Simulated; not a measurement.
# Doped leads and a thin layer: AgCl/CaS, part 2 of 2

Wanted: conductance against doping for AgCl/CaS. The lead is AgCl rock salt(001) and the layer set into it CaS rock salt(001), on a common net of side 3.967 Å (+0.0 % and -1.8 % against typed lattice constants near PBE's). Layer spacings come from each crystal relaxed along the normal on that net, and the joins take the mean spacing. The first steps treat the bulk crystals alone.

PBE DFT, plane waves, PAW files (the session's first sound run).

So far, transmission at the Fermi level (a spin, zone mean): step 6 (conductance between doped leads, carrier density 1e21 holes …) 0.0662. Also channels of the lower lead: step 6 0.278.

## 7. Conductance between doped leads, carrier density 5e20 holes a cm³ (continued)

Open channels of the lower lead over k1 and k2. At 0.0000 eV from the Fermi level.

Values, 12 rows by 16 columns, each cell a mean:
```
0.00 0.00 0.00 0.00 0.00 0.00 0.00 0.67 1.00 0.33 0.00 0.00 0.00 0.00 0.00 0.00
0.00 0.00 0.00 0.00 0.00 0.00 0.00 0.00 0.00 0.00 0.00 0.00 0.00 0.00 0.00 0.00
0.00 0.00 0.00 0.00 0.00 0.00 0.00 0.00 0.00 0.00 0.00 0.00 0.00 0.00 0.00 0.00
0.00 0.00 0.00 0.00 0.00 0.00 0.00 0.00 0.00 0.00 0.00 0.00 0.00 0.00 0.00 0.00
0.00 0.00 0.00 0.00 0.00 0.00 0.00 0.00 0.00 0.00 0.00 0.00 0.00 0.00 0.00 0.00
2.67 0.67 0.00 0.00 0.00 0.00 0.00 0.00 0.00 0.00 0.00 0.00 0.00 0.00 0.00 1.33
1.00 0.33 0.00 0.00 0.00 0.00 0.00 0.00 0.00 0.00 0.00 0.00 0.00 0.00 0.00 0.67
0.00 0.00 0.00 0.00 0.00 0.00 0.00 0.00 0.00 0.00 0.00 0.00 0.00 0.00 0.00 0.00
0.00 0.00 0.00 0.00 0.00 0.00 0.00 0.00 0.00 0.00 0.00 0.00 0.00 0.00 0.00 0.00
0.00 0.00 0.00 0.00 0.00 0.00 0.00 0.00 0.00 0.00 0.00 0.00 0.00 0.00 0.00 0.00
0.00 0.00 0.00 0.00 0.00 0.00 0.00 0.00 0.00 0.00 0.00 0.00 0.00 0.00 0.00 0.00
0.00 0.00 0.00 0.00 0.00 0.00 0.00 1.33 2.67 0.67 0.00 0.00 0.00 0.00 0.00 0.00
```
Columns: k1 (b1) from -0.5 to 0.458; rows upwards: k2 (b2) from -0.5 to 0.458.

G = 2.0e13 S/m² (1/G = 0.0510 Ω µm²), 0.48 times the step before of this kind, a change inside the error estimates. The largest error estimate is 348 %, from the leads' potential steps. In the worse lead the potential repeats within 31 meV, which the program flags as too much for a lead, so the lead is short or a field runs through it.

## 8. Conductance between doped leads, carrier density 2e21 holes a cm³

input.yaml

```yaml
crystal:
  lattice:
    - [3.967, 0.0, 0.0]
    - [0.0, 3.967, 0.0]
    - [0.0, 0.0, 28.191939243]
  atoms:
    - { symbol: Cl, position: [0.0, 0.0, 0.0] }
    - { symbol: Ag, position: [0.5, 0.5, 0.0] }
    - { symbol: Cl, position: [0.5, 0.5, 0.0994942262] }
    - { symbol: Ag, position: [0.0, 0.0, 0.0994942262] }
    - { symbol: Cl, position: [0.0, 0.0, 0.1989884523] }
    - { symbol: Ag, position: [0.5, 0.5, 0.1989884523] }
    - { symbol: Cl, position: [0.5, 0.5, 0.2984826785] }
    - { symbol: Ag, position: [0.0, 0.0, 0.2984826785] }
    - { symbol: Cl, position: [0.0, 0.0, 0.3979769047] }
    - { symbol: Ag, position: [0.5, 0.5, 0.3979769047] }
    - { symbol: Cl, position: [0.5, 0.5, 0.4974711309] }
    - { symbol: Ag, position: [0.0, 0.0, 0.4974711309] }
    - { symbol: Cl, position: [0.0, 0.0, 0.596965357] }
    - { symbol: Ag, position: [0.5, 0.5, 0.596965357] }
    - { symbol: Cl, position: [0.5, 0.5, 0.6964595832] }
    - { symbol: Ag, position: [0.0, 0.0, 0.6964595832] }
    - { symbol: S, position: [0.0, 0.0, 0.797218244] }
    - { symbol: Ca, position: [0.5, 0.5, 0.797218244] }
    - { symbol: S, position: [0.5, 0.5, 0.8992413393] }
    - { symbol: Ca, position: [0.0, 0.0, 0.8992413393] }
total_charge: 0.88732
kpoints:
  mp_grid: { grid: [12, 12, 3] }
scf:
  occupations: { method: fermi_dirac, width: 0.02585 }
  max_iter: 120
hamiltonian:
  xc: pbe
output:
  eigenvalues: true
  transmission: { leads: [[6, 8]], kmesh: [24, 24] }
  write_potential: true
  write_density: true
  volumetric_format: npy
```

Started as:

```sh
dft run input.yaml --threads 4 --pin off --max-ram 16384MiB --backend cpu --events-out ev --progress --plain --runs-dir out
```

Run time: 14 min. Hardware: 4 threads of Arm Neoverse V2, shared host; peak memory 9.1 GiB; 54 min of CPU time.

G = 7.4e13 S/m² (1/G = 0.0135 Ω µm²), 3.8 times the step before of this kind, a change inside the error estimates. The largest error estimate is 119 %, from the leads' potential steps. In the worse lead the potential repeats within 36 meV, which the program flags as too much for a lead, so the lead is short or a field runs through it.

## 9. The runs side by side

This step: Conductance of a barrier between doped leads against the carrier density.

No new run: the results side by side.

Ladder, by row:

```tsv
level	run	conductance_crystal_0	G (S/m²)	resistance beyond half of each lead's own (Ω µm²)	lead_level	core seconds
1e21	converged	1.64e14	4.07e13	0.01843	0	3241
5e20	converged	8.27e13	1.96e13	0.03888	0	3018
2e21	converged	2.73e14	7.41e13	0.009836	0	3212
```

## 10. A repeat with changed settings

This step: PBE DFT, plane waves, PAW files; ballistic transmission by layer matching, the first crystal as both leads; changed: output.transmission.leads = [[0, 10], [1, 19]].

This run repeats an earlier one, its twin (the doped run, AgCl 8 / CaS 2), with one setting changed (output.transmission.leads; files written aside). The setting was drawn as a possible misstep, on purpose. Where the input is shown as a difference, that is against the step before, not the twin.

Edit input.yaml of step 8 so:

```diff
@@ -26,3 +26,3 @@
     - { symbol: Ca, position: [0.0, 0.0, 0.8992413393] }
-total_charge: 0.88732
+total_charge: 0.44366
 kpoints:
@@ -36,3 +36,3 @@
   eigenvalues: true
-  transmission: { leads: [[6, 8]], kmesh: [24, 24] }
+  transmission: { leads: [[0, 10], [1, 19]], kmesh: [24, 24] }
   write_potential: true
```

It took 0.06 s on 4 threads; peak memory 0.097 GiB.

The input was rejected at the start.

The program's message: “Error: inconsistent input (output.transmission.leads, crystal): the sites of the lead [19, 1] differ in their species, or no multiple of their step up to half the cell repeats the moments and Hubbard …”

The change that led to it: output.transmission.leads = [[0, 10], [1, 19]].

## 11. What came out

* conductance, 1e21 holes a cm³: 4.1e13 S/m²
* conductance, 5e20 holes a cm³: 2.0e13 S/m²
* conductance, 2e21 holes a cm³: 7.4e13 S/m²

From 5e20 holes a cm³ to 2e21 holes a cm³ the conductance goes from 2.0e13 S/m² to 7.4e13 S/m², as the density to the power ln(3.78) / ln(4) = 0.96. The lead's own ballistic conductance grows with the power 0.86, on the same typed meshes. Against the lead's own ballistic conductance the layer passes 24 % at the lowest density and 27 % at the highest. The program's largest error estimate on these conductances is 29012 %, from the leads' potential steps, in the run that gave 4.1e13 S/m², so that value may be off by a large factor, and what is derived from it shares the doubt. In 3 of these 3 runs a lead's potential steps by more than 25 meV, which the program flags as too much. The densities are means over the cell: the compensating background is uniform, while the carriers settle where the band edge favours them, so the layer is left charged and its barrier shifts with the density. The mesh is typed, not refined.

[Logs are printed without paths, hosts, clocks, repeated set-up lines and the standing remarks that a program may print on its own settings, such as how far it seeks lower states.]

[Hosts, paths, dates, database ids (printed as entryN), source tags and the programs' standing remarks are cut or masked in the printed files.]
